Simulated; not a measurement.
# Phonon-limited resistivity of BaAlCu in the AlB2 type

Wanted: the electron–phonon coupling λ, α²F(ω) and the phonon-limited resistivity of BaAlCu in the AlB2 type, on meshes from cheap to dear.

Program: an electronic-structure code. Level of theory: DFT PBEsol, scalar-relativistic, plane waves, PAW; PAW set soft_1. Results are calculated unless marked as measured.

The structure was built from a prototype and need not be the compound's stable phase.

## 1. The starting structure

The structure is hexagonal, space group P-6m2 (No. 187). Conventional cell: a = 4.653 Å, b = 4.653 Å, c = 4.886 Å, α = 90.00°, β = 90.00°, γ = 120.00°. Ba has 6 Cu at 3.63 Å and 6 Al at 3.63 Å nearest. Nearest to Al lie 3 Cu at 2.69 Å and 6 Ba at 3.63 Å. Cu has 3 Al at 2.69 Å and 6 Ba at 3.63 Å nearest. Farther neighbours are not listed.

Coordinates:

```cif
data_structure
_symmetry_space_group_name_H-M 'P 1'
_symmetry_Int_Tables_number 1
_cell_length_a 4.6533
_cell_length_b 4.6533
_cell_length_c 4.8860
_cell_angle_alpha 90.000
_cell_angle_beta 90.000
_cell_angle_gamma 120.000
_cell_volume 91.62
loop_
_atom_site_label
_atom_site_type_symbol
_atom_site_fract_x
_atom_site_fract_y
_atom_site_fract_z
_atom_site_occupancy
Ba1 Ba 0.00000 0.00000 0.00000 1
Al2 Al 0.33333 0.66667 0.50000 1
Cu3 Cu 0.66667 0.33333 0.50000 1
```

## 2. Relaxation

Lattice constant and positions set the bands and the force constants, so the cell is relaxed first.

input.yaml

```yaml
crystal:
  lattice:
    - [4.65329, 0.0, 0.0]
    - [-2.32664, 4.02987, 0.0]
    - [0.0, 0.0, 4.88595]
  atoms:
    - { symbol: Ba, position: [0.0, 0.0, 0.0] }
    - { symbol: Al, position: [0.33333333, 0.66666667, 0.5] }
    - { symbol: Cu, position: [0.66666667, 0.33333333, 0.5] }
kpoints:
  mp_grid: { grid: [9, 9, 6] }
hamiltonian:
  xc: pbesol
  pseudopotentials: { kind: paw, paw: { folder: soft_1 }, xc_functional: pbe }
scf:
  occupations: { method: gaussian, width: 0.1 }
output:
  forces: true
  stress: true
  eigenvalues: true
relax:
  adjacent_minimum: "off"
  f_tol: 0.005
  max_steps: 80
  cell: { stress_tol: 0.05 }
```

The run is started by

```sh
> dft run input.yaml --threads 4 --pin off --max-ram 12288MiB --backend cpu --events-out ev --progress --plain --runs-dir out
```

Numbers of over 12 decimals in the logs are rounded to 6 here.

The program printed:

```text
Engine: dft, aarch64-unknown-linux-gnu
Pseudopotentials: kind: paw
Pseudopotential: Ba, paw, valence charge 10, recommended cutoff 420 eV (normal), soft_1/Ba.paw
Pseudopotential: Al, paw, valence charge 3, recommended cutoff 420 eV (normal), soft_1/Al.paw
Pseudopotential: Cu, paw, valence charge 19, recommended cutoff 420 eV (normal), soft_1/Cu.paw
Functional definition: PBEsol
  exchange = pbesol_x
  correlation = pbesol_c
Crystal: 3 atoms, lattice volume = 91.622 Å³
Basis set: ecut = 420 eV, 1799 PW (Γ), exchange–correlation on 64×64×72 points (8 copies of the dense FFT grid, shifted against one another)
Bands: 20, of which v1, the nominal top of the filled ones, is band 16 counted from 1 (15 counted from 0)
Symmetry: 12 space group operations
Space group: P-6m2 (ITA 187), of the structure as read, at distance tolerance 4.5e-5 Å
k-points: 48 of 486 (time reversal used)
Non-local potential: Ba, projectors of the file, l = 0: 3, l = 1: 2, l = 2: 2, l = 3: 2
Non-local potential: Al, projectors of the file, l = 0: 2, l = 1: 2, l = 2: 1
Non-local potential: Cu, projectors of the file, l = 0: 3, l = 1: 2, l = 2: 3, l = 3: 1
PAW form: soft (Blöchl's): semilocal exchange-correlation on the pseudo side does not see the compensation charge
PAW frozen core: Ba, regenerated for the run's functional, and the local potential with it (the file was generated under x = pbe(κ = 0.804, μ = 0.219515), c = pbe(β = 0.066725))
PAW frozen core: Al, regenerated for the run's functional, and the local potential with it (the file was generated under x = pbe(κ = 0.804, μ = 0.219515), c = pbe(β = 0.066725))
PAW frozen core: Cu, regenerated for the run's functional, and the local potential with it (the file was generated under x = pbe(κ = 0.804, μ = 0.219515), c = pbe(β = 0.066725))
PAW one-centre angular grid: Ba, 194 points (default); XC on 64 Gauss nodes
PAW one-centre angular grid: Al, 110 points (default); XC on 64 Gauss nodes
PAW one-centre angular grid: Cu, 590 points (default); XC on 64 Gauss nodes
Initial density: superposition of atomic densities (chi_scale 0.1, normalization cell, long waves kept (reshape's long-wave potential 0.00 eV rms))
Initial wavefunctions: pseudopotential atomic-orbital guess
Functional: x = pbesol(κ = 0.804, μ = 0.123457), c = pbesol(β = 0.046)
SCF iter   1: F=—  HF=-12997.180203 eV  |F-HF|=—  |Δ(HF+E_count)|=         —  Δρ=8.48e-1  dr2=5.94e2  ethr=3.10e-3  ⟨swp⟩=8.3  Hψ=5997  notcnv=0
preconditioner: auto → Kerker (q_TF=auto, 2.290 Å⁻¹)  [metal: Δε(μ)=0.006 eV  Ē_g=7.482 eV  σ=0.100 eV  W_gap=0.04  n_scr=20 (ndim 8)  ℏωp=18.2 eV  f_vac=0.000  D(μ)=5.65/eV (n_scr^D=58)]
SCF iter   2: F=—  HF=-12975.678455 eV  |F-HF|=—  |Δ(HF+E_count)|=    2.15e1  Δρ=3.64e-2  dr2=6.51e-1  ethr=3.10e-3  ⟨swp⟩=4.1  Hψ=3090  notcnv=0
SCF iter   3: F=—  HF=-12975.924913 eV  |F-HF|=—  |Δ(HF+E_count)|=   2.46e-1  Δρ=3.66e-2  dr2=1.39e0  ethr=2.03e-3  ⟨swp⟩=2.0  Hψ=2297  notcnv=0  defer=7
SCF iter   4: F=—  HF=-12976.011806 eV  |F-HF|=—  |Δ(HF+E_count)|=   8.69e-2  Δρ=2.21e-2  dr2=5.49e-1  ethr=2.03e-3  ⟨swp⟩=2.8  Hψ=1677  notcnv=0  defer=7
SCF iter   5: F=—  HF=-12975.993176 eV  |F-HF|=—  |Δ(HF+E_count)|=   1.86e-2  Δρ=2.71e-3  dr2=2.04e-2  ethr=1.72e-3  ⟨swp⟩=2.1  Hψ=1571  notcnv=0  defer=7
SCF iter   6: F=—  HF=-12975.989264 eV  |F-HF|=—  |Δ(HF+E_count)|=   3.91e-3  Δρ=2.52e-3  dr2=6.89e-3  ethr=6.36e-5  ⟨swp⟩=2.2  Hψ=1597  notcnv=0  defer=7
SCF iter   7: F=—  HF=-12975.989311 eV  |F-HF|=—  |Δ(HF+E_count)|=   4.65e-5  Δρ=2.66e-3  dr2=6.62e-3  ethr=2.15e-5  ⟨swp⟩=1.0  Hψ=952  notcnv=0  defer=7
SCF iter   8: F=—  HF=-12975.988530 eV  |F-HF|=—  |Δ(HF+E_count)|=   7.81e-4  Δρ=1.41e-3  dr2=1.76e-3  ethr=2.07e-5  ⟨swp⟩=1.0  Hψ=952  notcnv=0  defer=7
SCF iter   9: F=—  HF=-12975.988357 eV  |F-HF|=—  |Δ(HF+E_count)|=   1.72e-4  Δρ=7.65e-4  dr2=5.32e-4  ethr=5.51e-6  ⟨swp⟩=1.0  Hψ=952  notcnv=0  defer=7
SCF iter  10: F=—  HF=-12975.988286 eV  |F-HF|=—  |Δ(HF+E_count)|=   7.11e-5  Δρ=4.18e-5  dr2=1.37e-6  ethr=1.66e-6  ⟨swp⟩=2.0  Hψ=1241  notcnv=0  defer=7
SCF iter  11: F=—  HF=-12975.988291 eV  |F-HF|=—  |Δ(HF+E_count)|=   4.96e-6  Δρ=1.00e-5  dr2=2.22e-7  ethr=4.29e-9  ⟨swp⟩=2.0  Hψ=1334  notcnv=0  defer=7
SCF iter  12: F=—  HF=-12975.988291 eV  |F-HF|=—  |Δ(HF+E_count)|=   2.37e-8  Δρ=4.62e-6  dr2=2.99e-8  ethr=3.13e-10  ⟨swp⟩=7.6  Hψ=4927  notcnv=0
SCF iter  13: F=-12975.988291 eV  HF=-12975.988291 eV  |F-HF|=3.75e-9  |Δ(HF+E_count)|=   1.45e-8  Δρ=1.22e-6  dr2=3.55e-9  ethr=9.35e-11  ⟨swp⟩=3.8  Hψ=2775  notcnv=0
SCF 1 converged in 13 iterations: F = -12975.988291 eV  dr2 = 3.55e-9
  greatest PAW one-centre occupation: 1.000 electrons in one spin orbital (limit 2), on the Cu atom at site 2 (counted from 0), in its partial waves of l = 0
relax step   1: F+E_penalty+E_count = -12975.98829111 eV  Δ(F+E_penalty+E_count) = +0.000e0 eV  max|allowed force component| = 1.234e-16 eV/Å  Δτ_max = 0.0000 Å  P = -4.507 GPa  Ω = 91.622 Å³  (13 SCF iters, dr2 threshold 1.00e-7 eV, accepted)
Crystal: 3 atoms, lattice volume = 82.037 Å³
Basis set: ecut = 420 eV, 1617 PW (Γ), exchange–correlation on 64×64×72 points (8 copies of the dense FFT grid, shifted against one another)
Initial density: handed on by an earlier stage of this run
Initial wavefunctions: those handed on with the density
SCF iter   1: F=—  HF=-12976.326808 eV  |F-HF|=—  |Δ(HF+E_count)|=         —  Δρ=4.28e-2  dr2=1.24e0  ethr=3.10e-3  ⟨swp⟩=6.4  Hψ=4483  notcnv=0
preconditioner: auto → Kerker (q_TF=auto, 2.332 Å⁻¹)  [metal: Δε(μ)=0.036 eV  Ē_g=7.350 eV  σ=0.100 eV  W_gap=0.20  n_scr=20 (ndim 8)  ℏωp=19.2 eV  f_vac=0.000  D(μ)=2.55/eV (n_scr^D=20)]
SCF iter   2: F=—  HF=-12976.202959 eV  |F-HF|=—  |Δ(HF+E_count)|=   1.24e-1  Δρ=8.10e-3  dr2=9.29e-2  ethr=3.10e-3  ⟨swp⟩=2.2  Hψ=1547  notcnv=0  defer=4
SCF iter   3: F=—  HF=-12976.184456 eV  |F-HF|=—  |Δ(HF+E_count)|=   1.85e-2  Δρ=5.11e-3  dr2=3.59e-2  ethr=2.90e-4  ⟨swp⟩=1.1  Hψ=997  notcnv=0  defer=5
SCF iter   4: F=—  HF=-12976.180218 eV  |F-HF|=—  |Δ(HF+E_count)|=   4.24e-3  Δρ=1.28e-3  dr2=3.00e-3  ethr=1.12e-4  ⟨swp⟩=2.1  Hψ=1203  notcnv=0  defer=5
SCF iter   5: F=—  HF=-12976.180450 eV  |F-HF|=—  |Δ(HF+E_count)|=   2.32e-4  Δρ=6.27e-4  dr2=2.45e-4  ethr=9.38e-6  ⟨swp⟩=2.0  Hψ=1368  notcnv=0  defer=6
SCF iter   6: F=—  HF=-12976.180438 eV  |F-HF|=—  |Δ(HF+E_count)|=   1.19e-5  Δρ=8.29e-5  dr2=8.74e-6  ethr=7.67e-7  ⟨swp⟩=2.0  Hψ=1516  notcnv=0  defer=7
SCF iter   7: F=—  HF=-12976.180437 eV  |F-HF|=—  |Δ(HF+E_count)|=   1.48e-6  Δρ=1.72e-5  dr2=4.25e-7  ethr=2.73e-8  ⟨swp⟩=2.0  Hψ=1643  notcnv=0  defer=7
[...]
[... from here on, the SCF cycles and remarks between the steps are left out ...]
relax step   4: F+E_penalty+E_count = -12976.19381739 eV  Δ(F+E_penalty+E_count) = -8.524e-4 eV  max|allowed force component| = 1.557e-16 eV/Å  Δτ_max = 0.0000 Å  P = +0.008 GPa  Ω = 79.318 Å³  energy of the carried Pulay correction = +1.871e-3 eV  (7 SCF iters, dr2 threshold 3.00e-7 eV, accepted)
relax step   5: F+E_penalty+E_count = -12976.19411441 eV  Δ(F+E_penalty+E_count) = -2.970e-4 eV  max|allowed force component| = 7.135e-17 eV/Å  Δτ_max = 0.0000 Å  P = +0.004 GPa  Ω = 79.359 Å³  energy of the carried Pulay correction = +1.868e-3 eV  (6 SCF iters, dr2 threshold 3.91e-8 eV, accepted)
relax step   6: F+E_penalty+E_count = -12976.19445549 eV  Δ(F+E_penalty+E_count) = -3.411e-4 eV  max|allowed force component| = 1.095e-16 eV/Å  Δτ_max = 0.0000 Å  P = -0.004 GPa  Ω = 79.427 Å³  energy of the carried Pulay correction = +1.864e-3 eV  (6 SCF iters, dr2 threshold 1.69e-8 eV, accepted)
relax step   7: F+E_penalty+E_count = -12976.19482328 eV  Δ(F+E_penalty+E_count) = -3.678e-4 eV  max|allowed force component| = 9.406e-17 eV/Å  Δτ_max = 0.0000 Å  P = -0.000 GPa  Ω = 79.475 Å³  energy of the carried Pulay correction = +1.865e-3 eV  (10 SCF iters, accepted)
relax step   8: F+E_penalty+E_count = -12976.19145512 eV  Δ(F+E_penalty+E_count) = +3.368e-3 eV  max|allowed force component| = 2.159e-17 eV/Å  Δτ_max = 0.0000 Å  P = +0.202 GPa  Ω = 79.519 Å³  energy of the carried Pulay correction = +1.900e-3 eV  (9 SCF iters, dr2 threshold 7.26e-9 eV, rejected (line search))
relax step   9: F+E_penalty+E_count = -12976.19503566 eV  Δ(F+E_penalty+E_count) = -2.124e-4 eV  max|allowed force component| = 1.141e-16 eV/Å  Δτ_max = 0.0000 Å  P = -0.015 GPa  Ω = 79.534 Å³  energy of the carried Pulay correction = +1.860e-3 eV  (11 SCF iters, accepted)
relax step  10: F+E_penalty+E_count = -12976.19528703 eV  Δ(F+E_penalty+E_count) = -2.514e-4 eV  max|allowed force component| = 1.234e-16 eV/Å  Δτ_max = 0.0000 Å  P = -0.014 GPa  Ω = 79.567 Å³  energy of the carried Pulay correction = +1.860e-3 eV  (10 SCF iters, accepted)
relax step  11: F+E_penalty+E_count = -12976.19189673 eV  Δ(F+E_penalty+E_count) = +3.390e-3 eV  max|allowed force component| = 1.357e-16 eV/Å  Δτ_max = 0.0000 Å  P = +0.115 GPa  Ω = 79.674 Å³  energy of the carried Pulay correction = +1.874e-3 eV  (11 SCF iters, rejected (line search))
relax step  12: F+E_penalty+E_count = -12976.19544857 eV  Δ(F+E_penalty+E_count) = -1.615e-4 eV  max|allowed force component| = 1.342e-16 eV/Å  Δτ_max = 0.0000 Å  P = -0.013 GPa  Ω = 79.595 Å³  energy of the carried Pulay correction = +1.859e-3 eV  (11 SCF iters, accepted)
Basis set: ecut = 420 eV, 1523 PW (Γ), exchange–correlation on 60×60×72 points (8 copies of the dense FFT grid, shifted against one another)
Initial wavefunctions: pseudopotential atomic-orbital guess (no wavefunctions were taken with the density)
iter 1 solved again at ethr=9.03e-7 eV; its pass at ethr=3.10e-3 eV (dr2=2.89e-4 eV) is discarded
SCF iter   1: F=—  HF=-12976.193887 eV  |F-HF|=—  |Δ(HF+E_count)|=         —  Δρ=1.50e-4  dr2=2.37e-6  ethr=9.03e-7  ⟨swp⟩=2.9  Hψ=7277  notcnv=0
preconditioner: auto → Kerker (q_TF=auto, 2.344 Å⁻¹)  [metal: Δε(μ)=0.024 eV  Ē_g=7.750 eV  σ=0.100 eV  W_gap=0.14  n_scr=20 (ndim 8)  ℏωp=19.5 eV  f_vac=0.000  D(μ)=3.35/eV (n_scr^D=22)]
SCF iter   2: F=—  HF=-12976.193902 eV  |F-HF|=—  |Δ(HF+E_count)|=   1.52e-5  Δρ=1.99e-4  dr2=1.77e-5  ethr=7.40e-9  ⟨swp⟩=2.0  Hψ=1726  notcnv=0
SCF iter   3: F=—  HF=-12976.193905 eV  |F-HF|=—  |Δ(HF+E_count)|=   2.93e-6  Δρ=5.75e-5  dr2=8.41e-7  ethr=7.40e-9  ⟨swp⟩=2.0  Hψ=1725  notcnv=0
SCF iter   4: F=—  HF=-12976.193904 eV  |F-HF|=—  |Δ(HF+E_count)|=   1.02e-6  Δρ=7.42e-6  dr2=1.43e-8  ethr=2.63e-9  ⟨swp⟩=2.0  Hψ=1720  notcnv=0
SCF iter   5: F=—  HF=-12976.193904 eV  |F-HF|=—  |Δ(HF+E_count)|=   1.13e-7  Δρ=2.32e-6  dr2=9.84e-10  ethr=4.48e-11  ⟨swp⟩=2.0  Hψ=1727  notcnv=0
SCF iter   6: F=—  HF=-12976.193904 eV  |F-HF|=—  |Δ(HF+E_count)|=   3.86e-9  Δρ=3.31e-7  dr2=9.06e-11  ethr=3.07e-12  ⟨swp⟩=2.0  Hψ=1728  notcnv=0
SCF iter   7: F=-12976.193904 eV  HF=-12976.193904 eV  |F-HF|=7.28e-12  |Δ(HF+E_count)|=  2.18e-11  Δρ=6.94e-8  dr2=1.16e-11  ethr=1.00e-12  ⟨swp⟩=5.2  Hψ=4095  notcnv=0
SCF 13 converged in 7 iterations: F = -12976.193904 eV  dr2 = 1.16e-11
relax step  13: F+E_penalty+E_count = -12976.19390415 eV  Δ(F+E_penalty+E_count) = +1.544e-3 eV  max|allowed force component| = 1.388e-16 eV/Å  Δτ_max = 0.0000 Å  P = -0.021 GPa  Ω = 79.595 Å³  stress off target by 4.73e-2 GPa  SCF on the basis re-selected at this cell (its energy is not comparable with the rows above)  (7 SCF iters)
basis re-selected at this cell: Δ(F+E_penalty+E_count) = +1.544e-3 eV, ΔP = -0.008 GPa vs the last step (what re-selecting the basis moved, of the pressure what is left beyond the Pulay correction that the steps carried, after the strain that the cell walked since its last selection, with what the two solves' SCF thresholds leave and, on support functions, any second-order correction that the steps lacked; it is no measure of the basis error at this ecutwfc). The dense FFT grid was sized anew with the basis: this SCF ran on 30×30×36 points, the steps before it on 32×32×36, so part of this shift can come from that change (see relax.cell in the input reference). [rest of the remark cut]
SCF converged after 7 iterations
Free energy (F): -12976.193904 eV
Harris-Foulkes:  -12976.193904 eV  (|F-HF|=7.28e-12)
Internal energy: -12976.177140 eV  (E = F + TS)
E sigma→0 (E₀):  -12976.185522 eV
Entropy (-TS):   -0.016764 eV (-5.588 meV/atom)
Fermi energy:    8.314531 eV
--- Per-component energies (eV) ---
  E_band       = -557.095099
  E_kinetic    = 443.818040
  E_local      = -6931.323789  (includes V_loc(G=0)·N_el)
  E_nonlocal   = 997.434476
  E_hartree    = 2984.045981
  E_xc         = -300.544255
  E_vxc        = -243.815647  (∫ρ·V_xc dr)
  E_paw        = -7348.239321  (= ΣΔE_a)
  E_vpaw       = -791.301168  (= ΣTr[D̂ρ^β])
  E_aug_tail   = 0.000990  (compensation charges beyond the density's cutoff)
  E_ewald      = -2821.746040
  E_core_change = 0.376779  (= ΣΔE_core)
  E_smearing   = -0.016764  (= −TS)
  E_closure    = 0.000000  (closes the sum)
  Σ components = -12976.193904   (vs F -12976.193904, Δ=0.00e0)
--- Forces (eV/Å), atoms counted from 1 ---
  atom   1  Ba     0.00000000     0.00000000     0.00000000
  atom   2  Al    -0.00000000    -0.00000000     0.00000000
  atom   3  Cu     0.00000000     0.00000000     0.00000000
  max |Σ_I F_I| component: 8.33e-17 eV/Å
--- Stress (GPa, compression-positive) ---
       -0.047277       0.000000      -0.000000
        0.000000      -0.047277      -0.000000
       -0.000000      -0.000000       0.031069
  P = ⅓ Tr σ = -0.0212 GPa (-0.212 kbar)
--- Band table (eV; the first three rows and the last of 48) ---
  k-point 0: bands = [... 12 lower, 5.4667, 5.4667, 8.6732, 8.8247, 9.4343, 9.4343, 11.7327, 12.6063]
  k-point 1: bands = [... 12 lower, 5.4638, 5.4638, 7.5698, 9.5917, 9.5917, 9.7710, 11.8560, 11.8560]
  k-point 2: bands = [... 12 lower, 5.4547, 5.4547, 6.4156, 10.0572, 10.0572, 10.7794, 11.2360, 11.2360]
  k-point 47: bands = [... 12 lower, 5.3875, 5.5541, 5.8279, 7.7471, 8.4376, 9.1252, 12.5660, 13.2033]
--- Relaxed structure (12 steps of the walk, 10 accepted, 1 SCFs on fresh bases) ---
  F+E_penalty+E_count = -12976.19390415 eV   max|allowed force component| = 1.388e-16 eV/Å   (the final SCF, on the basis selected at the relaxed cell)
  cell:  # Å, volume = 79.5953 Å³
    - [4.316203, -2.677632350577938e-6, 0.0]
    - [-2.158099, 3.737943, 0.0]
    - [0.0, 0.0, 4.933477]
  atoms:
    - { symbol: Ba, position: [0, 0, 0.0] }
    - { symbol: Al, position: [0.333333, 0.666667, 0.500000] }
    - { symbol: Cu, position: [0.666667, 0.333333, 0.500000] }
```

It took 44 s on 4 threads of Arm Neoverse V1, shared host; peak memory 0.51 GiB; 2.8 min of CPU time.

Step by step:

```csv
step,energy less that of the first step (eV),largest force component (eV/Å),pressure (GPa),volume (Å³)
1,0.0000,0.0000,-4.51,91.62
2,-0.1921,0.0000,-1.33,82.04
3,-0.2047,0.0000,0.37,78.61
4,-0.2055,0.0000,0.01,79.32
5,-0.2058,0.0000,0.00,79.36
6,-0.2062,0.0000,0.00,79.43
7,-0.2065,0.0000,0.00,79.47
8,-0.2032,0.0000,0.20,79.52
9,-0.2067,0.0000,-0.02,79.53
10,-0.2070,0.0000,-0.01,79.57
11,-0.2036,0.0000,0.11,79.67
12,-0.2072,0.0000,-0.01,79.60
13*,-0.2056,0.0000,-0.02,79.60
```

Relaxation steps marked * repeat the geometry before them on a plane-wave basis chosen anew for their cell, so energy and pressure can jump there. Relaxation steps 8, 11 were tried and not accepted.

Forces are held to the 12 operations that the run works with; a distortion that breaks them can't arise in this run.

```csv
"conventional cell, symmetrised",before,after,change
a (Å),4.653,4.316,-7.2 %
b (Å),4.653,4.316,-7.2 %
c (Å),4.886,4.933,+1.0 %
volume (Å³/atom),30.54,26.53,-13.1 %
```

The relaxed structure:

```cif
data_structure
_symmetry_space_group_name_H-M 'P 1'
_symmetry_Int_Tables_number 1
_cell_length_a 4.3162
_cell_length_b 4.3162
_cell_length_c 4.9335
_cell_angle_alpha 90.000
_cell_angle_beta 90.000
_cell_angle_gamma 120.000
_cell_volume 79.60
loop_
_atom_site_label
_atom_site_type_symbol
_atom_site_fract_x
_atom_site_fract_y
_atom_site_fract_z
_atom_site_occupancy
Ba1 Ba 0.00000 0.00000 0.00000 1
Al2 Al 0.33333 0.66667 0.50000 1
Cu3 Cu 0.66667 0.33333 0.50000 1
```

This step gave:

* pressure: -0.02116 GPa
* volume per atom: 26.53 Å³/atom
* metallic on mesh: yes
* gap on the k-mesh: 0 eV

The largest force is now zero by symmetry and the largest stress component 0.047 GPa.

## 3. Relaxing cell and atoms

The cell moved far, so the relaxation is started again from the new cell to confirm it.

input.yaml, the sections that differ from step 2:

```yaml
crystal:
  lattice:
    - [4.3162026937, -2.6776e-06, 0.0]
    - [-2.1580990279, 3.7379425194, 0.0]
    - [0.0, 0.0, 4.9334771004]
  atoms:
    - { symbol: Ba, position: [0.0, 0.0, 0.0] }
    - { symbol: Al, position: [0.3333333333, 0.6666666667, 0.5] }
    - { symbol: Cu, position: [0.6666666667, 0.3333333333, 0.5] }
# kpoints, hamiltonian, scf, output, relax: as in step 2
```

The program printed:

```text
[the first part of the log is left out]
  E_paw        = -7348.239325  (= ΣΔE_a)
  E_vpaw       = -791.301120  (= ΣTr[D̂ρ^β])
  E_aug_tail   = 0.000990  (compensation charges beyond the density's cutoff)
  E_ewald      = -2821.746040
  E_core_change = 0.376779  (= ΣΔE_core)
  E_smearing   = -0.016764  (= −TS)
  E_closure    = -0.000000  (closes the sum)
  Σ components = -12976.193904   (vs F -12976.193904, Δ=0.00e0)
[...]
--- Stress (GPa, compression-positive) ---
       -0.047277       0.000000       0.000000
        0.000000      -0.047277       0.000000
        0.000000       0.000000       0.031067
  P = ⅓ Tr σ = -0.0212 GPa (-0.212 kbar)
--- Band table (eV; the first three rows and the last of 48) ---
[...]
--- Relaxed structure (1 steps of the walk, 1 accepted, 1 SCFs on fresh bases) ---
[...]
cell:  # Å, volume = 79.5953 Å³
    - [4.316203, -2.677646406736141e-6, 0.0]
    - [-2.158099, 3.737943, 0.0]
    - [0.0, 0.0, 4.9334771004]
  atoms:
    - { symbol: Ba, position: [0.0, 0.0, 0.0] }
    - { symbol: Al, position: [0.333333, 0.666667, 0.500000] }
    - { symbol: Cu, position: [0.666667, 0.333333, 0.500000] }
```

It took 6.5 s on 4 threads; peak memory 0.47 GiB.

Little changed from the start: no atom moved by 0.005 Å and no cell edge by 0.1 %.

The largest force is now zero by symmetry and the largest stress component 0.047 GPa.

(Continued in part 2 of 4.)

[Logs are printed without paths, hosts, clocks, repeated set-up lines and the standing remarks that a program may print on its own settings, such as how far it seeks lower states.]

[Hosts, paths, dates, database ids (printed as entryN), source tags and the programs' standing remarks are cut or masked in the printed files.]
